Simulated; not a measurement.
# Ru(0001) / 1 layer Re(0001) / Ru(0001): resistance against film thickness, part 2 of 2

Aim: what a thin film of another metal adds to the resistance, first Ru(0001) / 1 layer Re(0001) / Ru(0001).

unnamed code; plane-wave DFT, PBE, PAW files; ballistic transport by layer matching (Landauer), zero bias; PAW set soft_1.

So far. Step 2 (With 1 layer): The lead's potential steps by 21 meV from period to period, small in itself. The program estimates the junction's conductance to 3.9 % from the k-mesh, 0 % from the leads' distance from neutral and 5.7 % from their steps. Step 3 (With 3 layers, k-mesh 16×16×1, film layers 3): The conductance of the junction is 1.1e15 S/m², 18 % under the 1.3e15 S/m² of the last finished run.

**4. With 5 layers, k-mesh 16×16×1, film layers 5**

The stack now holds 5 film layers; the k-mesh follows the cell, and the energies span -0.27 to 0.27 eV.

System of this step: Ru(0001) / 5 layers Re(0001) / Ru(0001). The cell holds 14 atoms: 9 Ru and 5 Re. Its edges and angles: a = 2.706 Å, b = 2.706 Å, c = 30.872 Å, α = 90.0°, β = 90.0°, γ = 120.0°. It derives from Ru and Re. Regions: lead, 9 atoms (9 Ru); films, 5 atoms (5 Re). The structure is stacked along c, and the current runs across the ab planes.

input.yaml reads:

```yaml
crystal:
  lattice:
    - [2.7058, 0.0, 0.0]
    - [-1.3529, 2.3432915376, 0.0]
    - [0.0, 0.0, 30.8717576359]
  atoms:
    - { symbol: Ru, position: [0.3333333333, 0.6666666667, 0.0346748965] }
    - { symbol: Ru, position: [0.6666666667, 0.3333333333, 0.1040246894] }
    - { symbol: Ru, position: [0.3333333333, 0.6666666667, 0.1733744824] }
    - { symbol: Ru, position: [0.6666666667, 0.3333333333, 0.2427242753] }
    - { symbol: Re, position: [0.3333333333, 0.6666666667, 0.3149843581] }
    - { symbol: Re, position: [0.6666666667, 0.3333333333, 0.3901547308] }
    - { symbol: Re, position: [0.3333333333, 0.6666666667, 0.4653251035] }
    - { symbol: Re, position: [0.6666666667, 0.3333333333, 0.5404954762] }
    - { symbol: Re, position: [0.3333333333, 0.6666666667, 0.6156658489] }
    - { symbol: Ru, position: [0.6666666667, 0.3333333333, 0.6879259317] }
    - { symbol: Ru, position: [0.3333333333, 0.6666666667, 0.7572757247] }
    - { symbol: Ru, position: [0.6666666667, 0.3333333333, 0.8266255176] }
    - { symbol: Ru, position: [0.3333333333, 0.6666666667, 0.8959753106] }
    - { symbol: Ru, position: [0.6666666667, 0.3333333333, 0.9653251035] }
kpoints:
  mp_grid: { grid: [16, 16, 1] }
hamiltonian:
  xc: pbe
  pseudopotentials: { kind: paw, paw: { folder: soft_1 } }
scf:
  occupations: { method: fermi_dirac, width: 0.1 }
output:
  transmission:
    leads: [[0, 2]]
    kmesh: [30, 30]
    e_range: [-0.27, 0.27]
    de: 0.036
  write_potential: true
  write_density: true
  volumetric_format: npy
```

Command:

```console
$ dft run input.yaml --threads 4 --pin off --max-ram 8192MiB --backend cpu --events-out ev --progress --plain --runs-dir out
```

Numbers of over 12 decimals in the logs are rounded to 6 here.

Output:

```text
[...]
Crystal: 14 atoms, lattice volume = 195.742 Å³
Basis set: ecut = 420 eV, 3901 PW (Γ)
Bands: 132, of which v1, the nominal top of the filled ones, is band 110 counted from 1 (109 counted from 0)
Symmetry: 12 space group operations
[...]
k-points: 30 of 256 (time reversal used)
[...]
--- Transmission ---
  basis      : 55 plane waves across, 57 finite elements along
  points     : 91, standing for a mesh of 30 x 30
[...]
filled         : 6.4 meV over the level at which it is neutral
    channels       : 1.375556e0 a spin
[...]
slowest decay  : 0.0810 /Å at (0.2667, 0.2000)
  junction   : crystal 0 to crystal 0, -0.70 to 25.89 Å
    transmission   : 8.745557e-1 a spin
[...]
resistance     : 3.6053e-4 Ω µm² beyond half of each lead's own
[key lines of the parts left out:]
SCF converged after 10 iterations
Free energy (F): -107255.118217 eV
Fermi energy:    23.651257 eV
```

Run time: 92 s. Hardware: 4 threads of Arm Neoverse V2, shared host; peak memory 1.2 GiB.

Numbers from this step:

* free energy: -107255.1182 eV
* energy at zero smearing: -107254.9289 eV
* Fermi energy: 23.65 eV
* step of the lead's potential: 16.4 meV
* estimated errors of the lead's conductance: 0, 3.6, 0.2 % (band edges, k-mesh, distance from neutral)
* lead conductance per cell: 1.388 G₀
* conductance of the junction: 1.05e15 S/m²
* junction conductance per cell: 0.8612 G₀
* estimated errors of the junction's conductance: 0, 0.2, 5.2, 15, 0.2 % (energy step, band edges, k-mesh, leads' steps, distance from neutral)
* area resistance that the stack adds (contact term taken off, spin by spin): 0.3605 fΩ m²

Per spin. Transmission, zone mean against energy, zero at the Fermi level:

```tsv
energy (eV)	transmission, zone mean
-0.270	0.929
-0.234	0.901
-0.198	0.910
-0.162	0.905
-0.126	0.889
-0.090	0.869
-0.054	0.865
-0.018	0.862
0.018	0.875
0.054	0.853
0.090	0.843
0.126	0.794
0.162	0.776
0.198	0.757
0.234	0.743
0.270	0.758
```

The conductance of the junction is 1.1e15 S/m², 0.75 % under the 1.1e15 S/m² of the last finished run, within the error estimates, leads' steps apart, of 4.9 and 5.2 %. The estimate from the leads' steps, 15 %, is larger still.

**5. With 7 layers, k-mesh 16×16×1, film layers 7**

The stack now holds 7 film layers; the k-mesh follows the cell, and the energies span -0.27 to 0.27 eV.

System of this step: Ru(0001) / 7 layers Re(0001) / Ru(0001). The cell holds 16 atoms: 9 Ru and 7 Re. Cell: a = 2.706 Å, b = 2.706 Å, c = 35.513 Å, α = 90.0°, β = 90.0°, γ = 120.0°. It derives from Ru and Re. Regions: lead, 9 atoms (9 Ru); films, 7 atoms (7 Re). The structure is stacked along c, and the current runs across the ab planes.

input.yaml, the sections that differ from step 4:

```yaml
crystal:
  lattice:
    - [2.7058, 0.0, 0.0]
    - [-1.3529, 2.3432915376, 0.0]
    - [0.0, 0.0, 35.5130406903]
  atoms:
    - { symbol: Ru, position: [0.3333333333, 0.6666666667, 0.0301431525] }
    - { symbol: Ru, position: [0.6666666667, 0.3333333333, 0.0904294574] }
    - { symbol: Ru, position: [0.3333333333, 0.6666666667, 0.1507157623] }
    - { symbol: Ru, position: [0.6666666667, 0.3333333333, 0.2110020673] }
    - { symbol: Re, position: [0.3333333333, 0.6666666667, 0.2738183094] }
    - { symbol: Re, position: [0.6666666667, 0.3333333333, 0.3391644888] }
    - { symbol: Re, position: [0.3333333333, 0.6666666667, 0.4045106682] }
    - { symbol: Re, position: [0.6666666667, 0.3333333333, 0.4698568475] }
    - { symbol: Re, position: [0.3333333333, 0.6666666667, 0.5352030269] }
    - { symbol: Re, position: [0.6666666667, 0.3333333333, 0.6005492063] }
    - { symbol: Re, position: [0.3333333333, 0.6666666667, 0.6658953857] }
    - { symbol: Ru, position: [0.6666666667, 0.3333333333, 0.7287116278] }
    - { symbol: Ru, position: [0.3333333333, 0.6666666667, 0.7889979327] }
    - { symbol: Ru, position: [0.6666666667, 0.3333333333, 0.8492842377] }
    - { symbol: Ru, position: [0.3333333333, 0.6666666667, 0.9095705426] }
    - { symbol: Ru, position: [0.6666666667, 0.3333333333, 0.9698568475] }
# kpoints, hamiltonian, scf, output: as in step 4
```

Output:

```text
[...]
Crystal: 16 atoms, lattice volume = 225.170 Å³
Basis set: ecut = 420 eV, 4469 PW (Γ)
Bands: 150, of which v1, the nominal top of the filled ones, is band 125 counted from 1 (124 counted from 0)
Symmetry: 12 space group operations
[...]
k-points: 30 of 256 (time reversal used)
[...]
--- Transmission ---
  basis      : 55 plane waves across, 65 finite elements along
  points     : 91, standing for a mesh of 30 x 30
[...]
filled         : 0.2 meV under the level at which it is neutral
    channels       : 1.375556e0 a spin
[...]
slowest decay  : 0.0785 /Å at (0.2667, 0.2000)
  junction   : crystal 0 to crystal 0, -0.70 to 30.53 Å
    transmission   : 8.259947e-1 a spin
[...]
resistance     : 4.0879e-4 Ω µm² beyond half of each lead's own
[key lines of the parts left out:]
SCF converged after 10 iterations
Free energy (F): -128993.623673 eV
Fermi energy:    23.711759 eV
```

Run time: 1.8 min. Hardware: 4 threads; peak memory 1.5 GiB; 5.1 min of CPU time.

This step gave:

```
free energy                                                                : -128993.6237 eV
energy at zero smearing                                                    : -128993.4047 eV
Fermi energy                                                               : 23.71 eV
step of the lead's potential                                               : 16.1 meV
ballistic conductance of the lead                                          : 1.69e15 S/m²
estimated errors of the lead's conductance                                 : 0, 3.7, 0 % (band edges, k-mesh, distance from neutral)
lead conductance per cell                                                  : 1.385 G₀
conductance of the junction                                                : 1.00e15 S/m²
junction conductance per cell                                              : 0.8186 G₀
estimated errors of the junction's conductance                             : 0.2, 3, 5.6, 7.8, 0 % (energy step, band edges, k-mesh, leads' steps, distance from neutral)
area resistance that the stack adds (contact term taken off, spin by spin) : 0.4088 fΩ m²
```

Per spin. The transmission, zone mean by energy, zero at the Fermi level:

```tsv
energy (eV)	transmission, zone mean
-0.270	0.938
-0.234	0.892
-0.198	0.873
-0.162	0.854
-0.126	0.848
-0.090	0.821
-0.054	0.832
-0.018	0.793
0.018	0.826
0.054	0.835
0.090	0.831
0.126	0.815
0.162	0.793
0.198	0.764
0.234	0.771
0.270	0.753
```

The conductance of the junction is 1.0e15 S/m², 5.0 % under the 1.1e15 S/m² of the last finished run, within the error estimates, leads' steps apart, of 5.2 and 5.6 %.

**6. With 9 layers, k-mesh 16×16×1, film layers 9**

The stack now holds 9 film layers; the k-mesh follows the cell, and the energies span -0.27 to 0.27 eV.

System of this step: Ru(0001) / 9 layers Re(0001) / Ru(0001). The cell holds 18 atoms: 9 Ru and 9 Re. Cell: a = 2.706 Å, b = 2.706 Å, c = 40.154 Å, α = 90.0°, β = 90.0°, γ = 120.0°. It derives from Ru and Re. Regions: lead, 9 atoms (9 Ru); films, 9 atoms (9 Re). The structure is stacked along c, and the current runs across the ab planes.

input.yaml reads:

```yaml
crystal:
  lattice:
    - [2.7058, 0.0, 0.0]
    - [-1.3529, 2.3432915376, 0.0]
    - [0.0, 0.0, 40.1543237447]
  atoms:
    - { symbol: Ru, position: [0.3333333333, 0.6666666667, 0.026659022] }
    - { symbol: Ru, position: [0.6666666667, 0.3333333333, 0.079977066] }
    - { symbol: Ru, position: [0.3333333333, 0.6666666667, 0.13329511] }
    - { symbol: Ru, position: [0.6666666667, 0.3333333333, 0.186613154] }
    - { symbol: Re, position: [0.3333333333, 0.6666666667, 0.2421687095] }
    - { symbol: Re, position: [0.6666666667, 0.3333333333, 0.2999617767] }
    - { symbol: Re, position: [0.3333333333, 0.6666666667, 0.3577548438] }
    - { symbol: Re, position: [0.6666666667, 0.3333333333, 0.4155479109] }
    - { symbol: Re, position: [0.3333333333, 0.6666666667, 0.473340978] }
    - { symbol: Re, position: [0.6666666667, 0.3333333333, 0.5311340451] }
    - { symbol: Re, position: [0.3333333333, 0.6666666667, 0.5889271122] }
    - { symbol: Re, position: [0.6666666667, 0.3333333333, 0.6467201794] }
    - { symbol: Re, position: [0.3333333333, 0.6666666667, 0.7045132465] }
    - { symbol: Ru, position: [0.6666666667, 0.3333333333, 0.760068802] }
    - { symbol: Ru, position: [0.3333333333, 0.6666666667, 0.813386846] }
    - { symbol: Ru, position: [0.6666666667, 0.3333333333, 0.86670489] }
    - { symbol: Ru, position: [0.3333333333, 0.6666666667, 0.920022934] }
    - { symbol: Ru, position: [0.6666666667, 0.3333333333, 0.973340978] }
kpoints:
  mp_grid: { grid: [16, 16, 1] }
hamiltonian:
  xc: pbe
  pseudopotentials: { kind: paw, paw: { folder: soft_1 } }
scf:
  occupations: { method: fermi_dirac, width: 0.1 }
output:
  transmission:
    leads: [[0, 2]]
    kmesh: [30, 30]
    e_range: [-0.27, 0.27]
    de: 0.036
  write_potential: true
  write_density: true
  volumetric_format: npy
```

Output:

```text
[...]
Crystal: 18 atoms, lattice volume = 254.598 Å³
Basis set: ecut = 420 eV, 5049 PW (Γ)
Bands: 168, of which v1, the nominal top of the filled ones, is band 140 counted from 1 (139 counted from 0)
Symmetry: 12 space group operations
[...]
k-points: 30 of 256 (time reversal used)
[...]
--- Transmission ---
  basis      : 55 plane waves across, 74 finite elements along
  points     : 91, standing for a mesh of 30 x 30
[...]
filled         : 6.0 meV over the level at which it is neutral
    channels       : 1.375556e0 a spin
[...]
slowest decay  : 0.0808 /Å at (0.2667, 0.2000)
  junction   : crystal 0 to crystal 0, -0.70 to 35.17 Å
    transmission   : 8.043898e-1 a spin
[...]
resistance     : 4.1961e-4 Ω µm² beyond half of each lead's own
[key lines of the parts left out:]
SCF converged after 11 iterations
Free energy (F): -150732.129628 eV
Fermi energy:    23.768811 eV
```

Elapsed: 2.2 min, on 4 threads; peak memory 1.7 GiB; 6.3 min of CPU time.

This step gave:

```yaml
free_energy: -150732.1296 eV
energy_at_zero_smearing: -150731.8876 eV
fermi_energy: 23.77 eV
step_of_the_lead_s_potential: 15.8 meV
ballistic_conductance_of_the_lead: 1.70e15 S/m²
estimated_errors_of_the_lead_s_conductance: 0, 3.6, 0.2 % (band edges, k-mesh, distance from neutral)
lead_conductance_per_cell: 1.387 G₀
conductance_of_the_junction: 9.91e14 S/m²
junction_conductance_per_cell: 0.8106 G₀
estimated_errors_of_the_junction_s_conductance: 0, 0.2, 6.7, 16.7, 0.1 % (energy step, band edges, k-mesh, leads' steps, distance from neutral)
area_resistance_that_the_stack_adds_contact_term_taken_off_spin_by_spin: 0.4196 fΩ m²
```

Per spin. Table of transmission, zone mean by energy, zero at the Fermi level:

```tsv
energy (eV)	transmission, zone mean
-0.270	0.920
-0.234	0.857
-0.198	0.860
-0.162	0.850
-0.126	0.842
-0.090	0.832
-0.054	0.814
-0.018	0.796
0.018	0.804
0.054	0.827
0.090	0.819
0.126	0.797
0.162	0.802
0.198	0.776
0.234	0.738
0.270	0.726
```

The conductance of the junction is 9.9e14 S/m², 0.98 % under the 1.0e15 S/m² of the last finished run, within the error estimates, leads' steps apart, of 5.6 and 6.7 %. The estimate from the leads' steps, 17 %, is larger still.

**7. Cost and result by level**

Times are for 4 threads of Arm Neoverse V2, shared host. The series side by side:

```tsv
no.	film layers	area resistance that the stack adds (contact term taken off, spin by spin) (fΩ m²)	conductance of the junction (S/m²)	time	memory (GiB)
1	1	0.1871	1.29e15	2.4 min	0.95
2	3	0.3539	1.06e15	78 s	0.98
3	5	0.3605	1.05e15	92 s	1.2
4	7	0.4088	1.00e15	1.8 min	1.5
5	9	0.4196	9.91e14	2.2 min	1.7
```

**8. What came out**

| Quantity | Value |
| --- | --- |
| area resistance, 1 layer | 0.187 fΩ m² |
| area resistance, 3 layers | 0.354 fΩ m² |
| area resistance, 5 layers | 0.361 fΩ m² |
| area resistance, 7 layers | 0.409 fΩ m² |
| area resistance, 9 layers | 0.420 fΩ m² |

**Reading.** The stack adds 0.19 fΩ m² with 1 layer and 0.42 fΩ m² with 9. From 3 to 9 layers it grows by 19 %, though no single step exceeds the two runs' error estimates together; nothing scatters inside a perfect film, so this is no ohmic growth. Atoms sit on ideal sites and aren't relaxed. Spin-orbit coupling is left out, which matters for Re. Re(0001) is compressed by 2.0 % in plane to fit Ru(0001). 1 further run is left out: refused by the program, or repeats without effect or without named leads.

[Logs are printed without paths, hosts, clocks, repeated set-up lines and the standing remarks that a program may print on its own settings, such as how far it seeks lower states.]

[Hosts, paths, dates, database ids (printed as entryN), source tags and the programs' standing remarks are cut or masked in the printed files.]
